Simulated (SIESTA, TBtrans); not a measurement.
# 1 layer of Na in Ca(111), on the host's in-plane sites: electron transport, first of a series, part 2 of 2

Aim: the trend of the conductance over a series that starts from 1 layer of Na in Ca(111), on the host's in-plane sites. The current runs along the third cell vector; the first and last atoms are layers of the leads.

SIESTA 5.4.2 and TBtrans 5.4.2; PBE, numerical atomic orbitals (DZP), PseudoDojo norm-conserving files converted to PSML; Green functions with half-infinite leads (the session's first sound run).

So far, conductance (G₀): step 4 (T(E) at 0 V, 15 atoms, case layers 1) 0.796; step 6 (2 layers of Na in Ca(111), on the host's in-plane sites, case …) 0.677; step 8 (3 layers of Na in Ca(111), on the host's in-plane sites, case …) 0.722.

### Step 10. Transmission at zero bias, 18 atoms, case layers 4

This step: PBE, numerical atomic orbitals (DZP), PseudoDojo norm-conserving files converted to PSML; Hamiltonian of the periodic cell between leads' self-energies (TBtrans 5.4.2).

Input file TBT.fdf:

```
TS.Voltage 0 eV
TBT.HS DEV.TSHS
%block TBT.k
  14 0 0 0.0
  0 14 0 0.0
  0 0 1 0.0
%endblock TBT.k
%block TBT.Contour.line
  from -1.02 eV to 1.02 eV
  delta 0.04 eV
  method mid-rule
%endblock TBT.Contour.line
TBT.T.Bulk true
TBT.DOS.Gf true
TBT.T.Eig 0
TBT.Elecs.Eta 0.0001 eV
%include DEV.fdf
```

Launch:

```sh
OMP_NUM_THREADS=1 mpirun -n 4 tbtrans TBT.fdf > s3.tbt0.out
```

Wall time 6.6 s (4 MPI ranks of Arm Neoverse V1, shared host); peak memory 0.19 GiB.

One spin. Transmission against energy, zero at the Fermi level:

```tsv
energy (eV)	transmission
-1.000	0.570
-0.920	0.564
-0.880	0.598
-0.800	0.575
-0.720	0.591
-0.640	0.652
-0.600	0.642
-0.520	0.652
-0.440	0.665
-0.400	0.702
-0.360	0.701
-0.320	0.677
-0.240	0.672
-0.160	0.692
-0.120	0.679
-0.040	0.687
0.000	0.688
0.040	0.703
0.120	0.731
0.160	0.717
0.240	0.769
0.280	0.786
0.320	0.754
0.360	0.752
0.440	0.733
0.520	0.674
0.600	0.706
0.640	0.724
0.720	0.751
0.800	0.774
0.880	0.871
0.920	0.909
1.000	0.829
```

The conductance is 0.694 G0, 13 % under that of the case layers 1. Per area that is a resistance of 0.00246 Ω µm², or 1.04 fΩ m² once the contact resistance of the lead's 1.206 channels (thermal mean) is taken off.

### Step 11. Self-consistent junction, 0 V, 18 atoms, case layers 5

This step: PBE, numerical atomic orbitals (DZP), PseudoDojo norm-conserving files converted to PSML; periodic run of the junction (SIESTA 5.4.2).

System of this step: 5 layers of Na in Ca(111), on the host's in-plane sites. The cell holds 18 atoms: 13 Ca and 5 Na. Cell: a = 3.903 Å, b = 3.903 Å, c = 55.469 Å, α = 90.0°, β = 90.0°, γ = 60.0°. Regions: left electrode layer, 3 atoms (3 Ca); scattering region, 12 atoms (7 Ca and 5 Na); right electrode layer, 3 atoms (3 Ca). The structure's axis is c.

Changed here: layers 5.

Input file DEV.fdf:

```
SystemLabel DEV
NumberOfAtoms 18
NumberOfSpecies 2
%block ChemicalSpeciesLabel
  1 20 Ca
  2 11 Na
%endblock ChemicalSpeciesLabel
LatticeConstant 1.0 Ang
%block LatticeVectors
  3.903229 0.000000 0.000000
  1.951615 3.380296 0.000000
  0.000000 0.000000 55.468780
%endblock LatticeVectors
AtomicCoordinatesFormat Ang
%block AtomicCoordinatesAndAtomicSpecies
  0.000000 0.000000 1.593487 1
  1.951615 1.126765 4.780460 1
  3.903229 2.253531 7.967434 1
  0.000000 0.000000 11.154407 1
  1.951615 1.126765 14.341381 1
  3.903229 2.253531 17.528354 1
  0.000000 0.000000 20.525653 2
  1.951615 1.126765 23.333278 2
  3.903229 2.253531 26.140903 2
  0.000000 0.000000 28.948528 2
  1.951615 1.126765 31.756153 2
  3.903229 2.253531 34.753452 1
  0.000000 0.000000 37.940426 1
  1.951615 1.126765 41.127399 1
  3.903229 2.253531 44.314373 1
  0.000000 0.000000 47.501346 1
  1.951615 1.126765 50.688320 1
  3.903229 2.253531 53.875293 1
%endblock AtomicCoordinatesAndAtomicSpecies
XC.Functional GGA
XC.Authors PBE
PAO.BasisSize DZP
PAO.EnergyShift 0.01 Ry
PAO.SplitNorm 0.15
Mesh.Cutoff 300 Ry
ElectronicTemperature 300 K
Spin non-polarized
MaxSCFIterations 200
SCF.MustConverge true
SCF.DM.Tolerance 0.0001
SCF.H.Tolerance 0.001 eV
SCF.Mixer.Method Pulay
SCF.Mixer.Weight 0.05
SCF.Mixer.History 10
WriteMullikenPop 1
%block kgrid.MonkhorstPack
  8 0 0 0.0
  0 8 0 0.0
  0 0 2 0.0
%endblock kgrid.MonkhorstPack
%block TS.Elecs
  Left
  Right
%endblock TS.Elecs
%block TS.Elec.Left
  HS ELEC.TSHS
  DM-init bulk
  chemical-potential Left
  semi-inf-direction -A3
  electrode-position 1
  bulk true
  Eta 0.0001 eV
  Out-of-core true
  tbt.Out-of-core false
%endblock TS.Elec.Left
%block TS.Elec.Right
  HS ELEC.TSHS
  DM-init bulk
  chemical-potential Right
  semi-inf-direction +A3
  electrode-position end -1
  bulk true
  Eta 0.0001 eV
  Out-of-core true
  tbt.Out-of-core false
%endblock TS.Elec.Right
%block TS.ChemPots
  Left
  Right
%endblock TS.ChemPots
%block TS.ChemPot.Left
  mu V/2
  contour.eq
    begin
      C-Left
      T-Left
    end
%endblock TS.ChemPot.Left
%block TS.Contour.C-Left
  part circle
  from -80.0 eV + V/2 to -10 kT + V/2
  points 40
  method g-legendre
%endblock TS.Contour.C-Left
%block TS.Contour.T-Left
  part tail
  from prev to inf
  points 10
  method g-fermi
%endblock TS.Contour.T-Left
%block TS.ChemPot.Right
  mu -V/2
  contour.eq
    begin
      C-Right
      T-Right
    end
%endblock TS.ChemPot.Right
%block TS.Contour.C-Right
  part circle
  from -80.0 eV - V/2 to -10 kT - V/2
  points 40
  method g-legendre
%endblock TS.Contour.C-Right
%block TS.Contour.T-Right
  part tail
  from prev to inf
  points 10
  method g-fermi
%endblock TS.Contour.T-Right
TS.Elecs.Neglect.Principal true
TS.Contours.Eq.Pole 2.5 eV
%block TS.Contours.nEq
  neq
%endblock TS.Contours.nEq
%block TS.Contour.nEq.neq
  part line
  from -|V|/2 - 5 kT to |V|/2 + 5 kT
  delta 0.02 eV
  method mid-rule
%endblock TS.Contour.nEq.neq
Diag.ParallelOverK true
SaveElectrostaticPotential true
DM.UseSaveDM true
SolutionMethod diagon
TS.HS.Save true
```

Launch:

```sh
OMP_NUM_THREADS=1 mpirun -n 4 siesta DEV.fdf > s4.scf0.out
```

Run time: 28 s. Hardware: 4 MPI ranks; peak memory 0.92 GiB.

Counted from each run's Fermi level, the end layer's on-site energies lie 0.0014 eV from those of the bulk electrode, a small step on average.

### Step 12. T(E) at 0 V, 18 atoms, case layers 5

This step: PBE, numerical atomic orbitals (DZP), PseudoDojo norm-conserving files converted to PSML; Hamiltonian of the periodic cell between leads' self-energies (TBtrans 5.4.2).

TBT.fdf is that of step 10.

Launch:

```sh
OMP_NUM_THREADS=1 mpirun -n 4 tbtrans TBT.fdf > s4.tbt0.out
```

Run time: 6.6 s. Hardware: 4 MPI ranks; peak memory 0.2 GiB.

One spin. Transmission against energy, zero at the Fermi level:

energy (eV), transmission and a bar from the least value:
```
   -1.000      0.556 #
   -0.920      0.547 
   -0.880      0.576 ###
   -0.840      0.578 ###
   -0.800      0.551 
   -0.720      0.566 ##
   -0.640      0.629 ########
   -0.600      0.622 #######
   -0.520      0.626 #######
   -0.440      0.638 #########
   -0.400      0.655 ##########
   -0.360      0.647 #########
   -0.320      0.623 #######
   -0.240      0.624 #######
   -0.160      0.677 ############
   -0.120      0.663 ###########
   -0.040      0.667 ###########
    0.000      0.669 ###########
    0.040      0.657 ##########
    0.120      0.692 ##############
    0.160      0.696 ##############
    0.240      0.742 ##################
    0.320      0.747 ###################
    0.360      0.746 ###################
    0.440      0.712 ###############
    0.520      0.701 ##############
    0.600      0.693 ##############
    0.640      0.712 ###############
    0.720      0.725 #################
    0.800      0.761 ####################
    0.880      0.787 ######################
    0.920      0.813 #########################
    1.000      0.868 ##############################
```

The conductance is 0.666 G0, 16 % under that of the case layers 1. Per area that is a resistance of 0.00256 Ω µm², or 1.15 fΩ m² once the contact resistance of the lead's 1.206 channels (thermal mean) is taken off.

### Step 13. Self-consistent junction, 0 V, 18 atoms, case layers 6

This step: PBE, numerical atomic orbitals (DZP), PseudoDojo norm-conserving files converted to PSML; periodic run of the junction (SIESTA 5.4.2).

System of this step: 6 layers of Na in Ca(111), on the host's in-plane sites. The cell holds 18 atoms: 12 Ca and 6 Na. Its edges and angles: a = 3.903 Å, b = 3.903 Å, c = 55.089 Å, α = 90.0°, β = 90.0°, γ = 60.0°. Regions: left electrode layer, 3 atoms (3 Ca); scattering region, 12 atoms (6 Ca and 6 Na); right electrode layer, 3 atoms (3 Ca). The structure's axis is c.

Changed here: layers 6.

DEV.fdf: that of step 11 with these lines changed.

```diff
@@ -11,3 +11,3 @@
   1.951615 3.380296 0.000000
-  0.000000 0.000000 55.468780
+  0.000000 0.000000 55.089431
 %endblock LatticeVectors
@@ -26,9 +26,9 @@
   1.951615 1.126765 31.756153 2
-  3.903229 2.253531 34.753452 1
-  0.000000 0.000000 37.940426 1
-  1.951615 1.126765 41.127399 1
-  3.903229 2.253531 44.314373 1
-  0.000000 0.000000 47.501346 1
-  1.951615 1.126765 50.688320 1
-  3.903229 2.253531 53.875293 1
+  3.903229 2.253531 34.563778 2
+  0.000000 0.000000 37.561077 1
+  1.951615 1.126765 40.748050 1
+  3.903229 2.253531 43.935024 1
+  0.000000 0.000000 47.121997 1
+  1.951615 1.126765 50.308971 1
+  3.903229 2.253531 53.495944 1
 %endblock AtomicCoordinatesAndAtomicSpecies
```

Launch:

```sh
OMP_NUM_THREADS=1 mpirun -n 4 siesta DEV.fdf > s5.scf0.out
```

It took 26 s on 4 MPI ranks; peak memory 0.9 GiB.

Counted from each run's Fermi level, the end layer's on-site energies lie 0.0011 eV from those of the bulk electrode, a small step on average.

### Step 14. Transmission at zero bias, 18 atoms, case layers 6

This step: PBE, numerical atomic orbitals (DZP), PseudoDojo norm-conserving files converted to PSML; Hamiltonian of the periodic cell between leads' self-energies (TBtrans 5.4.2).

TBT.fdf is that of step 12.

Launch:

```sh
OMP_NUM_THREADS=1 mpirun -n 4 tbtrans TBT.fdf > s5.tbt0.out
```

Wall time 6.6 s (4 MPI ranks); peak memory 0.2 GiB.

One spin. Table of transmission by energy, zero at the Fermi level:

energy (eV), transmission and a bar from the least value:
```
   -1.000      0.557 ##
   -0.920      0.539 
   -0.880      0.577 ####
   -0.800      0.563 ###
   -0.720      0.607 #######
   -0.640      0.679 ###############
   -0.600      0.648 ############
   -0.520      0.644 ###########
   -0.440      0.613 ########
   -0.360      0.665 #############
   -0.320      0.656 ############
   -0.240      0.684 ###############
   -0.160      0.675 ##############
   -0.120      0.644 ###########
   -0.040      0.654 ############
    0.000      0.668 ##############
    0.040      0.693 ################
    0.120      0.742 #####################
    0.160      0.710 ##################
    0.240      0.682 ###############
    0.320      0.713 ##################
    0.360      0.729 ####################
    0.440      0.745 ######################
    0.520      0.659 #############
    0.600      0.630 ##########
    0.640      0.666 #############
    0.720      0.729 ####################
    0.800      0.750 ######################
    0.880      0.810 #############################
    0.920      0.817 #############################
    1.000      0.823 ##############################
```

The conductance is 0.672 G0, 16 % under that of the case layers 1. Per area that is a resistance of 0.00253 Ω µm², or 1.12 fΩ m² once the contact resistance of the lead's 1.206 channels (thermal mean) is taken off.

### Step 15. Comparing the runs

The runs compared:

```tsv
case	conductance (G₀)
layers 1	0.7963
layers 2	0.6770
layers 3	0.7218
layers 4	0.6936
layers 5	0.6660
layers 6	0.6721
```

The runs together. Table of transmission by energy, zero at the Fermi level:

```tsv
energy (eV)	layers 1	layers 2	layers 3	layers 4	layers 5	layers 6
-1.000	0.673	0.558	0.555	0.570	0.556	0.557
-0.920	0.680	0.559	0.553	0.564	0.547	0.539
-0.840	0.736	0.612	0.605	0.601	0.578	0.585
-0.800	0.709	0.593	0.584	0.575	0.551	0.563
-0.680	0.750	0.623	0.635	0.622	0.594	0.649
-0.640	0.769	0.639	0.649	0.652	0.629	0.679
-0.600	0.744	0.614	0.651	0.642	0.622	0.648
-0.520	0.743	0.615	0.624	0.652	0.626	0.644
-0.400	0.771	0.647	0.691	0.702	0.655	0.647
-0.360	0.786	0.653	0.706	0.701	0.647	0.665
-0.280	0.735	0.621	0.652	0.649	0.595	0.638
-0.200	0.771	0.655	0.687	0.685	0.658	0.680
-0.120	0.778	0.656	0.673	0.679	0.663	0.644
0.000	0.800	0.681	0.720	0.688	0.669	0.668
0.120	0.799	0.690	0.734	0.731	0.692	0.742
0.200	0.771	0.703	0.693	0.743	0.729	0.689
0.280	0.762	0.709	0.720	0.786	0.736	0.721
0.400	0.763	0.716	0.716	0.741	0.724	0.724
0.520	0.744	0.669	0.725	0.674	0.701	0.659
0.600	0.707	0.673	0.695	0.706	0.693	0.630
0.680	0.815	0.727	0.745	0.760	0.748	0.711
0.800	0.897	0.786	0.802	0.774	0.761	0.750
0.920	0.975	0.878	0.851	0.909	0.813	0.817
1.000	0.956	0.882	0.833	0.829	0.868	0.823
```

### Step 16. The series

This step: conductance over a series of junctions (SIESTA post-processed).

The members are gathered to read the trend.

Table of conductance by layers:

```tsv
layers	conductance (G0 = 2e²/h, a cell)
1.00	0.796
2.00	0.677
3.00	0.722
4.00	0.694
5.00	0.666
6.00	0.672
```

### Step 17. Outcome

```
conductance, layers 1 : 0.796 G₀
conductance, layers 6 : 0.672 G₀
```

In words: The conductance goes from 0.796 to 0.672 G0 as the number of layers goes from 1 to 6, not monotonically: its largest value, 0.796 G0, lies at 1 and its least, 0.666 G0, at 5. In the case layers 1 the junction passes 66 % of what the lead's channels allow. The geometry stands as built, unrelaxed. The transverse mesh and the energy step were not refined, so the conductance is not shown to be converged. The film keeps the host's in-plane lattice and layer stacking, a strained phase that need not be stable. fcc stacking is not the stable structure of Na, so the film is a hypothetical or metastable phase. Of the session's 22 records, 8 are not shown: repeated electrode runs and relaxations, cycles of the same form as earlier ones, some side tests of settings, or summaries that rest on unsound runs.

[Logs are printed without paths, hosts, clocks, repeated set-up lines and the standing remarks that a program may print on its own settings, such as how far it seeks lower states.]

[Hosts, paths, dates, database ids (printed as entryN), source tags and the programs' standing remarks are cut or masked in the printed files.]
